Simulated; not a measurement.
## I(V) of Au(100) / 4.5 Å vacuum / Fe(100)

Aim: the current through Au(100) / 4.5 Å vacuum / Fe(100) against voltage, with the density solved under bias.

Main program and level: unnamed code; plane-wave DFT, PBE, PAW files, collinear spin; density and current solved under bias between two reservoirs (Landauer), atoms on ideal sites.

**1. The structure**

The cell holds 29 atoms: 12 Au and 17 Fe. Its edges and angles: a = 2.884 Å, b = 2.884 Å, c = 63.589 Å, α = 90.0°, β = 90.0°, γ = 90.0°. It derives from Au and Fe. Regions: left lead, 12 atoms (12 Au); right lead, 17 atoms (17 Fe). Vacuum lies along c.

**2. Current against voltage**

The density is solved on a 7×7 mesh with one point along the slab's normal, since vacuum closes the cell; the transmission takes a finer 14×14 mesh, because tunnelling weighs small parts of the zone. The current is taken at 300 K, and the energy step of 0.036 eV resolves that Fermi function; the density is filled with the wider smearing of 0.1 eV, which the coarser mesh needs. The outer part of each lead acts as a reservoir. Both signs of the bias are run because the two electrodes differ.

The input, input.yaml:

```yaml
crystal:
  lattice:
    - [2.8837582304, 0.0, 0.0]
    - [0.0, 2.8837582304, 0.0]
    - [0.0, 0.0, 63.5887171887]
  atoms:
    - { symbol: Au, position: [0.0, 0.0, 0.110082422] }
    - { symbol: Au, position: [0.5, 0.5, 0.1421498247] }
    - { symbol: Au, position: [0.0, 0.0, 0.1742172274] }
    - { symbol: Au, position: [0.5, 0.5, 0.20628463] }
    - { symbol: Au, position: [0.0, 0.0, 0.2383520327] }
    - { symbol: Au, position: [0.5, 0.5, 0.2704194354] }
    - { symbol: Au, position: [0.0, 0.0, 0.3024868381] }
    - { symbol: Au, position: [0.5, 0.5, 0.3345542408] }
    - { symbol: Au, position: [0.0, 0.0, 0.3666216434] }
    - { symbol: Au, position: [0.5, 0.5, 0.3986890461] }
    - { symbol: Au, position: [0.0, 0.0, 0.4307564488] }
    - { symbol: Au, position: [0.5, 0.5, 0.4628238515] }
    - { symbol: Fe, position: [0.5, 0.5, 0.5335911228], spin: 3.0 }
    - { symbol: Fe, position: [0.0, 0.0, 0.5558615262], spin: 3.0 }
    - { symbol: Fe, position: [0.5, 0.5, 0.5781319297], spin: 3.0 }
    - { symbol: Fe, position: [0.0, 0.0, 0.6004023331], spin: 3.0 }
    - { symbol: Fe, position: [0.5, 0.5, 0.6226727366], spin: 3.0 }
    - { symbol: Fe, position: [0.0, 0.0, 0.64494314], spin: 3.0 }
    - { symbol: Fe, position: [0.5, 0.5, 0.6672135435], spin: 3.0 }
    - { symbol: Fe, position: [0.0, 0.0, 0.6894839469], spin: 3.0 }
    - { symbol: Fe, position: [0.5, 0.5, 0.7117543504], spin: 3.0 }
    - { symbol: Fe, position: [0.0, 0.0, 0.7340247538], spin: 3.0 }
    - { symbol: Fe, position: [0.5, 0.5, 0.7562951573], spin: 3.0 }
    - { symbol: Fe, position: [0.0, 0.0, 0.7785655607], spin: 3.0 }
    - { symbol: Fe, position: [0.5, 0.5, 0.8008359642], spin: 3.0 }
    - { symbol: Fe, position: [0.0, 0.0, 0.8231063676], spin: 3.0 }
    - { symbol: Fe, position: [0.5, 0.5, 0.8453767711], spin: 3.0 }
    - { symbol: Fe, position: [0.0, 0.0, 0.8676471745], spin: 3.0 }
    - { symbol: Fe, position: [0.5, 0.5, 0.889917578], spin: 3.0 }
magnetization:
  spin_polarized: true
kpoints:
  mp_grid: { grid: [7, 7, 1] }
hamiltonian:
  xc: pbe
scf:
  occupations: { method: fermi_dirac, width: 0.1 }
  max_iter: 80
output:
  current_voltage:
    leads: [[5, 7], [19, 21]]
    bias: [0.3, -0.3, 0.6, -0.6]
    kmesh: [14, 14]
    de: 0.036
    electrode_ends: [11, 12]
  write_potential: true
  write_density: true
  volumetric_format: npy
  elf: true
```

Command:

```bash
$ dft run input.yaml --threads 4 --pin off --max-ram 15360MiB --backend cpu --events-out ev --progress --plain --runs-dir out
```

Numbers of over 12 decimals in the logs are rounded to 6 here.

Output:

```text
Engine: dft, aarch64-unknown-linux-gnu
Pseudopotentials: kind: paw
Pseudopotential: Au, paw, valence charge 19, recommended cutoff 420 eV (normal), Au.paw
Pseudopotential: Fe, paw, valence charge 16, recommended cutoff 420 eV (normal), Fe.paw
Functional definition: PBE
  parameter kappa = 0.804
  parameter beta = 0.066725
  exchange = pbe_x(kappa = kappa, mu = beta*pi^2/3)
  correlation = pbe_c(beta = beta)
Crystal: 29 atoms, lattice volume = 528.808 Å³
Basis set: ecut = 420 eV, 10297 PW (Γ)
Bands: 331, of which v1, the nominal top of the filled ones, is band 250 counted from 1 (249 counted from 0)
Symmetry: 8 space group operations
Space group: P4mm (ITA 99), of the structure as read, at distance tolerance 8.1e-5 Å
Magnetic group: BNS 99.163 (UNI 823), of the structure as read, at distance tolerance 8.1e-5 Å
k-points: 10 of 49
Non-local potential: Au, projectors of the file, l = 0: 3, l = 1: 2, l = 2: 2, l = 3: 1
Non-local potential: Fe, projectors of the file, l = 0: 3, l = 1: 2, l = 2: 3, l = 3: 1
PAW form: soft (Blöchl's): semilocal exchange-correlation on the pseudo side does not see the compensation charge
PAW one-centre angular grid: Au, 590 points (default); XC on 64 Gauss nodes
PAW one-centre angular grid: Fe, 590 points (default); XC on 64 Gauss nodes
Starting moments: Σ|m| = 51 μB on 17 of 29 sites
Initial wavefunctions: pseudopotential atomic-orbital guess
Functional: x = pbe(κ = 0.804, μ = 0.219515), c = pbe(β = 0.066725)
SCF iter   1: F=—  HF=-233961.953490 eV  |F-HF|=—  |Δ(HF+E_count)|=         —  Δρ=7.07e-2 (↑5.87e-2 ↓7.07e-2)  dr2=1.44e4  dr2_m=4.52e0  M=39.518 μB ∫|m|=40.205 μB  β_m=0.30  ethr=3.10e-3  ⟨swp⟩=6.5  Hψ=25985  notcnv=0  defer=457
Mixer restart at iter 1: flushing history
preconditioner: auto → LDOS  [metal: Δε(μ)=0.005 eV  Ē_g=7.965 eV  σ=0.100 eV  W_gap=0.01  n_scr=186 (ndim 8)  ℏωp=26.4 eV  f_vac=0.208  D(μ)=42.54/eV (n_scr^D=508)]
spin=Collinear: LDOS preconditioning applied to the charge; magnetization (m = ρ↑ − ρ↓) channel mixes plain (no charge-response kernel on spin).
SCF iter   2: F=—  HF=-233947.076699 eV  |F-HF|=—  |Δ(HF+E_count)|=    1.49e1  Δρ=4.28e-2 (↑4.21e-2 ↓4.28e-2)  dr2=3.88e3  dr2_m=7.99e-1  M=42.480 μB ∫|m|=43.580 μB  β_m=0.34  ethr=3.10e-3  ⟨swp⟩=2.5  Hψ=12164  notcnv=0  defer=827
SCF iter   3: F=—  HF=-233953.194141 eV  |F-HF|=—  |Δ(HF+E_count)|=    6.12e0  Δρ=1.91e-2 (↑1.35e-2 ↓1.91e-2)  dr2=8.15e2  dr2_m=4.11e-1  M=41.413 μB ∫|m|=42.983 μB  β_m=0.35  ethr=3.10e-3  ⟨swp⟩=2.5  Hψ=10631  notcnv=0  defer=845
SCF iter   4: F=—  HF=-233955.932417 eV  |F-HF|=—  |Δ(HF+E_count)|=    2.74e0  Δρ=1.11e-2 (↑7.36e-3 ↓1.11e-2)  dr2=1.17e2  dr2_m=1.83e-1  M=40.772 μB ∫|m|=42.723 μB  β_m=0.68  ethr=3.10e-3  ⟨swp⟩=2.0  Hψ=8022  notcnv=0  defer=847
SCF iter   5: F=—  HF=-233956.975760 eV  |F-HF|=—  |Δ(HF+E_count)|=    1.04e0  Δρ=1.17e-2 (↑1.17e-2 ↓6.71e-3)  dr2=2.58e1  dr2_m=9.69e-2  M=39.776 μB ∫|m|=41.963 μB  β_m=0.61  ethr=3.10e-3  ⟨swp⟩=2.0  Hψ=8087  notcnv=0  defer=856
SCF iter   6: F=—  HF=-233956.870766 eV  |F-HF|=—  |Δ(HF+E_count)|=   1.05e-1  Δρ=6.89e-3 (↑6.89e-3 ↓5.95e-3)  dr2=3.50e1  dr2_m=3.10e-2  M=39.807 μB ∫|m|=41.893 μB  β_m=0.59  ethr=3.10e-3  ⟨swp⟩=2.0  Hψ=8196  notcnv=0  defer=841
SCF iter   7: F=—  HF=-233956.830740 eV  |F-HF|=—  |Δ(HF+E_count)|=   4.00e-2  Δρ=2.41e-3 (↑1.84e-3 ↓2.41e-3)  dr2=8.35e0  dr2_m=5.79e-3  M=40.135 μB ∫|m|=42.175 μB  β_m=0.66  ethr=3.10e-3  ⟨swp⟩=2.0  Hψ=7163  notcnv=0  defer=840
SCF iter   8: F=—  HF=-233956.820941 eV  |F-HF|=—  |Δ(HF+E_count)|=   9.80e-3  Δρ=1.27e-3 (↑9.97e-4 ↓1.27e-3)  dr2=2.49e0  dr2_m=1.57e-3  M=40.217 μB ∫|m|=42.237 μB  β_m=0.58  ethr=1.67e-3  ⟨swp⟩=1.6  Hψ=7753  notcnv=0  defer=834
SCF iter   9: F=—  HF=-233956.807024 eV  |F-HF|=—  |Δ(HF+E_count)|=   1.39e-2  Δρ=5.97e-4 (↑4.98e-4 ↓5.97e-4)  dr2=6.56e-1  dr2_m=3.47e-4  M=40.242 μB ∫|m|=42.259 μB  β_m=0.44  ethr=4.97e-4  ⟨swp⟩=1.9  Hψ=7370  notcnv=0  defer=837
SCF iter  10: F=—  HF=-233956.799445 eV  |F-HF|=—  |Δ(HF+E_count)|=   7.58e-3  Δρ=1.65e-4 (↑1.50e-4 ↓1.65e-4)  dr2=3.07e-4  dr2_m=7.64e-5  M=40.279 μB ∫|m|=42.297 μB  β_m=0.46  ethr=1.31e-4  ⟨swp⟩=1.9  Hψ=7916  notcnv=0  defer=839
SCF iter  11: F=—  HF=-233956.799480 eV  |F-HF|=—  |Δ(HF+E_count)|=   3.52e-5  Δρ=1.56e-4 (↑1.56e-4 ↓7.32e-5)  dr2=6.43e-4  dr2_m=4.64e-5  M=40.282 μB ∫|m|=42.307 μB  β_m=0.46  ethr=6.14e-8  ⟨swp⟩=3.0  Hψ=11249  notcnv=0  defer=839
SCF iter  12: F=—  HF=-233956.799706 eV  |F-HF|=—  |Δ(HF+E_count)|=   2.26e-4  Δρ=4.62e-5 (↑4.62e-5 ↓2.73e-5)  dr2=4.61e-5  dr2_m=2.80e-6  M=40.280 μB ∫|m|=42.314 μB  β_m=0.50  ethr=6.14e-8  ⟨swp⟩=2.0  Hψ=8785  notcnv=0  defer=839
SCF iter  13: F=—  HF=-233956.799697 eV  |F-HF|=—  |Δ(HF+E_count)|=   8.52e-6  Δρ=3.65e-5 (↑3.65e-5 ↓2.03e-5)  dr2=1.13e-4  dr2_m=1.76e-6  M=40.278 μB ∫|m|=42.313 μB  β_m=0.46  ethr=9.22e-9  ⟨swp⟩=2.1  Hψ=10027  notcnv=0  defer=839
SCF iter  14: F=—  HF=-233956.799706 eV  |F-HF|=—  |Δ(HF+E_count)|=   8.74e-6  Δρ=1.86e-5 (↑1.86e-5 ↓9.92e-6)  dr2=5.45e-5  dr2_m=6.07e-7  M=40.279 μB ∫|m|=42.313 μB  β_m=0.45  ethr=9.22e-9  ⟨swp⟩=2.0  Hψ=7971  notcnv=0  defer=839
SCF iter  15: F=—  HF=-233956.799708 eV  |F-HF|=—  |Δ(HF+E_count)|=   1.49e-6  Δρ=6.70e-6 (↑5.76e-6 ↓6.70e-6)  dr2=1.13e-6  dr2_m=7.34e-8  M=40.279 μB ∫|m|=42.313 μB  β_m=0.44  ethr=9.22e-9  ⟨swp⟩=1.2  Hψ=6630  notcnv=0  defer=839
SCF iter  16: F=—  HF=-233956.799708 eV  |F-HF|=—  |Δ(HF+E_count)|=   3.02e-7  Δρ=3.87e-6 (↑3.87e-6 ↓2.85e-6)  dr2=3.04e-7  dr2_m=3.07e-8  M=40.278 μB ∫|m|=42.313 μB  β_m=0.51  ethr=2.25e-10  ⟨swp⟩=2.0  Hψ=9174  notcnv=0  defer=839
SCF iter  17: F=—  HF=-233956.799708 eV  |F-HF|=—  |Δ(HF+E_count)|=   2.91e-7  Δρ=1.45e-6 (↑1.45e-6 ↓1.34e-6)  dr2=1.08e-8  dr2_m=6.10e-9  M=40.279 μB ∫|m|=42.313 μB  β_m=0.50  ethr=6.07e-11  ⟨swp⟩=2.0  Hψ=9191  notcnv=0  defer=839
SCF iter  18: F=—  HF=-233956.799708 eV  |F-HF|=—  |Δ(HF+E_count)|=   6.81e-9  Δρ=1.41e-6 (↑1.41e-6 ↓1.03e-6)  dr2=2.34e-7  dr2_m=2.78e-9  M=40.279 μB ∫|m|=42.313 μB  β_m=0.54  ethr=2.15e-12  ⟨swp⟩=2.6  Hψ=12321  notcnv=0  defer=839
SCF iter  19: F=-233956.799708 eV  HF=-233956.799708 eV  |F-HF|=3.92e-8  |Δ(HF+E_count)|=   2.21e-9  Δρ=4.87e-7 (↑4.87e-7 ↓4.77e-7)  dr2=4.04e-8  dr2_m=2.42e-10  M=40.279 μB ∫|m|=42.313 μB  ethr=2.15e-12  ⟨swp⟩=13.4  Hψ=35157  notcnv=0
SCF 1 converged in 19 iterations: F = -233956.799708 eV  dr2 = 4.04e-8
  greatest PAW one-centre occupation: 1.003 electrons in one spin orbital (limit 2), on the Fe atom at site 12 (counted from 0), in its partial waves of l = 1
bias +0 V, iteration  1: dr2 3.52e-1 eV, mean Fermi level 13.6791 eV
bias +0 V, iteration  2: dr2 1.57e-1 eV, mean Fermi level 13.6815 eV
bias +0 V, iteration  3: dr2 6.76e-3 eV, mean Fermi level 13.6851 eV
bias +0 V, iteration  4: dr2 9.62e-4 eV, mean Fermi level 13.6866 eV
bias +0 V, iteration  5: dr2 1.10e-3 eV, mean Fermi level 13.6855 eV
bias +0 V, iteration  6: dr2 2.47e-4 eV, mean Fermi level 13.6866 eV
bias +0 V, iteration  7: dr2 1.48e-4 eV, mean Fermi level 13.6859 eV
bias +0 V, iteration  8: dr2 4.10e-5 eV, mean Fermi level 13.6861 eV
bias +0 V, iteration  9: dr2 5.26e-5 eV, mean Fermi level 13.6859 eV
bias +0 V, iteration 10: dr2 2.83e-5 eV, mean Fermi level 13.6861 eV
bias +0 V, iteration 11: dr2 6.74e-6 eV, mean Fermi level 13.6859 eV
bias +0 V, iteration 12: dr2 8.11e-7 eV, mean Fermi level 13.6860 eV
bias +0 V, iteration 13: dr2 1.88e-7 eV, mean Fermi level 13.6860 eV
bias +0 V, iteration 14: dr2 8.35e-8 eV, mean Fermi level 13.6860 eV
bias +0.3 V, iteration  1: dr2 3.77e1 eV, mean Fermi level 13.7921 eV
bias +0.3 V, iteration  2: dr2 1.13e1 eV, mean Fermi level 13.7422 eV
bias +0.3 V, iteration  3: dr2 3.09e-3 eV, mean Fermi level 13.6881 eV
bias +0.3 V, iteration  4: dr2 2.46e-2 eV, mean Fermi level 13.6887 eV
bias +0.3 V, iteration  5: dr2 1.80e-2 eV, mean Fermi level 13.6853 eV
bias +0.3 V, iteration  6: dr2 6.58e-3 eV, mean Fermi level 13.6908 eV
bias +0.3 V, iteration  7: dr2 3.27e-4 eV, mean Fermi level 13.6865 eV
bias +0.3 V, iteration  8: dr2 5.79e-4 eV, mean Fermi level 13.6882 eV
bias +0.3 V, iteration  9: dr2 5.47e-4 eV, mean Fermi level 13.6878 eV
bias +0.3 V, iteration 10: dr2 2.87e-5 eV, mean Fermi level 13.6876 eV
bias +0.3 V, iteration 11: dr2 7.83e-6 eV, mean Fermi level 13.6875 eV
bias +0.3 V, iteration 12: dr2 8.14e-7 eV, mean Fermi level 13.6875 eV
bias +0.3 V, iteration 13: dr2 2.14e-7 eV, mean Fermi level 13.6875 eV
bias +0.3 V, iteration 14: dr2 3.28e-7 eV, mean Fermi level 13.6875 eV
bias +0.3 V, iteration 15: dr2 3.30e-7 eV, mean Fermi level 13.6875 eV
bias +0.3 V, iteration 16: dr2 4.15e-8 eV, mean Fermi level 13.6875 eV
bias -0.3 V, iteration  1: dr2 1.52e-2 eV, mean Fermi level 13.6821 eV
bias -0.3 V, iteration  2: dr2 9.35e-3 eV, mean Fermi level 13.6846 eV
bias -0.3 V, iteration  3: dr2 1.75e-3 eV, mean Fermi level 13.6852 eV
bias -0.3 V, iteration  4: dr2 1.45e-4 eV, mean Fermi level 13.6846 eV
bias -0.3 V, iteration  5: dr2 2.62e-4 eV, mean Fermi level 13.6860 eV
bias -0.3 V, iteration  6: dr2 1.88e-5 eV, mean Fermi level 13.6851 eV
bias -0.3 V, iteration  7: dr2 3.21e-5 eV, mean Fermi level 13.6851 eV
bias -0.3 V, iteration  8: dr2 1.15e-5 eV, mean Fermi level 13.6850 eV
bias -0.3 V, iteration  9: dr2 3.11e-6 eV, mean Fermi level 13.6851 eV
bias -0.3 V, iteration 10: dr2 8.20e-7 eV, mean Fermi level 13.6851 eV
[...]
bias -0.6 V, iteration  3: dr2 1.99e-3 eV, mean Fermi level 13.6832 eV
bias -0.6 V, iteration  4: dr2 6.35e-4 eV, mean Fermi level 13.6823 eV
bias -0.6 V, iteration  5: dr2 1.35e-3 eV, mean Fermi level 13.6854 eV
bias -0.6 V, iteration  6: dr2 1.55e-4 eV, mean Fermi level 13.6832 eV
bias -0.6 V, iteration  7: dr2 8.46e-5 eV, mean Fermi level 13.6833 eV
bias -0.6 V, iteration  8: dr2 1.91e-5 eV, mean Fermi level 13.6831 eV
bias -0.6 V, iteration  9: dr2 3.97e-6 eV, mean Fermi level 13.6831 eV
bias -0.6 V, iteration 10: dr2 1.83e-6 eV, mean Fermi level 13.6832 eV
bias -0.6 V, iteration 11: dr2 3.26e-7 eV, mean Fermi level 13.6832 eV
bias -0.6 V, iteration 12: dr2 1.71e-7 eV, mean Fermi level 13.6832 eV
bias -0.6 V, iteration 13: dr2 1.62e-7 eV, mean Fermi level 13.6832 eV
bias -0.6 V, iteration 14: dr2 2.43e-8 eV, mean Fermi level 13.6832 eV
transmission: 227 of 2232 steps passed
transmission: 448 of 2232 steps passed
[...]
transmission: 2376 of 2376 steps passed
WARN: The output density's exchange-correlation potential varies sharply where the density is thin. Do not read a vacuum level from v_tot or v_xc, or from such a field of the output density. On a cell that repeats whose density bears no net charge and no dipole along the vacuum's axis use v_es (v_loc + v_h of the components); under efield.dipole_correction with no amplitude use v_es + v_field, which holds any externa [...]
SCF converged after 19 iterations
Magnetization: 40.2786 μB (270.1393 up, 229.8607 down)
Absolute magnetization: 42.3142 μB (∫|ρ↑−ρ↓|, with the PAW one-centre terms)
Spin contamination: 0.8726 ħ² per cell (⟨S²⟩ above its minimum at these occupations)
Per-site moments (μB) at R_I (Å): [(-7.248709763859292e-5, 1.18955027004), (-8.040921246238556e-5, 1.18955027004), (-0.000144762, 1.189550), (-0.000147497, 1.189550), (-8.634561322186999e-5, 1.18955027004), (9.630651700377966e-6, 1.18955027004), (3.942162794093146e-6, 1.18955027004), (-0.000162561, 1.189550), (-0.000155991, 1.189550), (6.506345450724625e-5, 1.18955027004), (0.000139418, 1.18955027004), (0.00111539, 1 [...]
Free energy (F): -233956.799708 eV
Harris-Foulkes:  -233956.799708 eV  (|F-HF|=3.92e-8)
Internal energy: -233956.123187 eV  (E = F + TS)
E sigma→0 (E₀):  -233956.461448 eV
Entropy (-TS):   -0.676521 eV (-23.328 meV/atom)
Fermi energy:    13.673250 eV
--- Per-component energies (eV) ---
  E_band       = -8944.077880
  E_kinetic    = 13191.364098
  E_local      = -1034316.380062  (includes V_loc(G=0)·N_el)
  E_nonlocal   = 4627.880149
  E_hartree    = 511429.651740
  E_xc         = -4728.221228
  E_vxc        = -5867.064844  (∫ρ·V_xc dr)
  E_paw        = -139720.305944  (= ΣΔE_a)
  E_vpaw       = -9439.065296  (= ΣTr[D̂ρ^β])
  E_aug_tail   = 0.031507  (compensation charges beyond the density's cutoff)
  E_ewald      = 415559.856553
  E_smearing   = -0.676521  (= −TS)
  E_closure    = -0.000000  (closes the sum)
  Σ components = -233956.799708   (vs F -233956.799708, Δ=0.00e0)
--- Band table (eV; the first three rows and the last of 20) ---
  k-point 0 ↑: bands = [... 246 lower, 12.1568, 12.2049, 12.3316, 12.3571, 12.4176, 12.4176, 12.4256, 12.5111, ... 77 higher]
  k-point 1 ↑: bands = [... 246 lower, 12.3321, 12.3461, 12.3762, 12.4082, 12.4231, 12.4497, 12.5157, 12.5995, ... 77 higher]
  k-point 2 ↑: bands = [... 246 lower, 12.3985, 12.4016, 12.4052, 12.4810, 12.5081, 12.5108, 12.5547, 12.5677, ... 77 higher]
  k-point 9 ↓: bands = [... 246 lower, 15.5910, 15.6142, 15.6250, 15.6269, 15.6276, 15.6323, 15.6339, 15.6390, ... 77 higher]
--- Current–voltage curve ---
  leads      : [5, 7] from 7.00 to 29.43 and [19, 21] from 33.93 to 56.59 Å, reservoirs outside 21.27 and 42.17
  electrodes : end at 29.43 and 33.93 Å
  density    : 352 bands, filled at a thermal energy of 1.000e-1 eV; current at 300 K
  bias (V)   current (A)   every other point   every other energy   edges, levels   drop (V)   electrons moved   misfit (meV)   iterations
        +0      0.0000e0            0.0000e0             0.0000e0        0.0000e0     +0.000            0.00e0          180.8   14
      +0.3     2.2805e-6           2.0222e-6            2.3037e-6       1.1300e-8     +0.280           4.77e-3          179.3   16
      -0.3    -1.9069e-6          -1.7813e-6           -1.9069e-6       5.6515e-9     -0.281          -5.27e-3          181.3   13
      +0.6     4.5906e-6           4.0512e-6            4.5958e-6       1.1684e-8     +0.557           9.57e-3          176.4   15
      -0.6    -4.2064e-6          -4.0789e-6           -4.2101e-6       3.7674e-8     -0.559          -1.12e-2          182.3   14
  At 0 V the conductance is 6.8824e-6 S, 8.2760e13 S/m².
```

Run time: 55 min. Hardware: 4 threads of Arm Neoverse V2, shared host; peak memory 6.3 GiB; 3.3 h of CPU time.

Numbers from this step:

```
free energy                 : -233956.7997 eV
energy at zero smearing     : -233956.4614 eV
Fermi energy                : 13.67 eV
magnetization               : 40.28 μB
absolute magnetization      : 42.31 μB
conductance at 0 V          : 8.28e13 S/m²
conductance at 0 V per cell : 0.08883 G₀
current at 0.3 V            : 2.28e-6 A
voltage drop at 0.3 V       : 0.2802 V
current at -0.3 V           : -1.91e-6 A
voltage drop at -0.3 V      : -0.2812 V
current at 0.6 V            : 4.59e-6 A
voltage drop at 0.6 V       : 0.5569 V
current at -0.6 V           : -4.21e-6 A
voltage drop at -0.6 V      : -0.5592 V
cell area                   : 8.316 Å²
```

Cell area 8.316 Å². Current through one cell against bias:

```csv
bias (V),I (μA),current ampere up (μA),current_ampere down (μA)
-0.600,-4.21,-2.76,-1.45
-0.300,-1.91,-1.41,-0.502
0.000,0,0,0
0.300,2.28,1.41,0.867
0.600,4.59,2.85,1.74
```

Curves for up to five of the biases; the window between the two Fermi levels is ±V/2. The transmission per spin, zone mean, spin up by energy, zero at the mean Fermi level; read off at these points:

```csv
energy (eV),0 V,0.3 V,-0.3 V,0.6 V,-0.6 V
-0.576,-,-,-,0.0915,0.0777
-0.504,-,-,-,0.0951,0.0818
-0.396,-,0.0953,0.0934,0.102,0.0888
-0.324,-,0.103,0.101,0.104,0.0929
-0.252,0.103,0.107,0.104,0.108,0.0979
-0.180,0.111,0.111,0.110,0.113,0.111
-0.072,0.118,0.118,0.117,0.117,0.115
0.000,0.122,0.122,0.121,0.113,0.118
0.072,0.127,0.126,0.127,0.122,0.124
0.180,0.134,0.131,0.134,0.115,0.132
0.216,0.136,0.131,0.136,0.141,0.135
0.252,0.134,0.142,0.139,0.142,0.138
0.324,-,0.124,0.144,0.144,0.143
0.396,-,0.149,0.149,0.156,0.149
0.504,-,-,-,0.166,0.157
0.576,-,-,-,0.165,0.150
```

Curves for up to five of the biases; the window between the two Fermi levels is ±V/2. Table of transmission per spin, zone mean, spin down by energy, zero at the mean Fermi level; read off at these points:

```csv
energy (eV),0 V,0.3 V,-0.3 V,0.6 V,-0.6 V
-0.576,-,-,-,0.0464,0.0504
-0.504,-,-,-,0.0280,0.0362
-0.468,-,-,-,0.0295,0.0421
-0.396,-,0.0500,0.0669,0.0198,0.0656
-0.360,-,0.0301,0.0672,0.0151,0.0892
-0.288,0.0562,0.0229,0.0702,0.0213,0.0762
-0.216,0.0395,0.0173,0.0692,0.0760,0.0715
-0.180,0.0306,0.0181,0.0916,0.117,0.0749
-0.108,0.0191,0.0554,0.0629,0.0716,0.0786
-0.072,0.0184,0.109,0.0540,0.0917,0.0777
0.000,0.0418,0.0946,0.0266,0.0563,0.0689
0.072,0.115,0.0755,0.0216,0.0654,0.0580
0.108,0.0982,0.0468,0.0289,0.0742,0.0361
0.180,0.0952,0.0696,0.121,0.0942,0.0235
0.216,0.0475,0.0728,0.108,0.0666,0.0250
0.288,0.0725,0.0912,0.111,0.114,0.0870
0.360,-,0.0878,0.0500,0.133,0.108
0.396,-,0.0891,0.0644,0.137,0.0927
0.468,-,-,-,0.155,0.0594
0.504,-,-,-,0.169,0.0545
0.576,-,-,-,0.207,0.0837
```

Table of open channels of the leads at 0 V, zone mean by energy, zero at the Fermi level:

```csv
energy (eV),channels left up,channels_left down,channels right up,channels_right down
-0.288,0.883,0.883,2.19,1.37
-0.252,0.862,0.862,2.28,1.27
-0.216,0.862,0.862,2.17,1.15
-0.180,0.883,0.883,2.19,1.07
-0.144,0.903,0.903,2.21,1.01
-0.108,0.903,0.903,2.05,1.01
-0.072,0.903,0.903,1.99,0.949
-0.036,0.903,0.903,1.99,0.949
0.000,0.944,0.944,1.99,0.929
0.036,0.944,0.944,2.07,0.959
0.072,0.944,0.944,1.79,0.949
0.108,0.944,0.944,1.63,0.949
0.144,0.944,0.944,1.38,0.827
0.180,0.944,0.944,1.32,0.765
0.216,0.944,0.944,1.26,0.867
0.252,0.944,0.944,1.16,0.929
0.288,0.985,0.985,1.08,0.929
```

(Part 1 of 2 ends here.)

[Logs are printed without paths, hosts, clocks, repeated set-up lines and the standing remarks that a program may print on its own settings, such as how far it seeks lower states.]

[Hosts, paths, dates, database ids (printed as entryN), source tags and the programs' standing remarks are cut or masked in the printed files.]
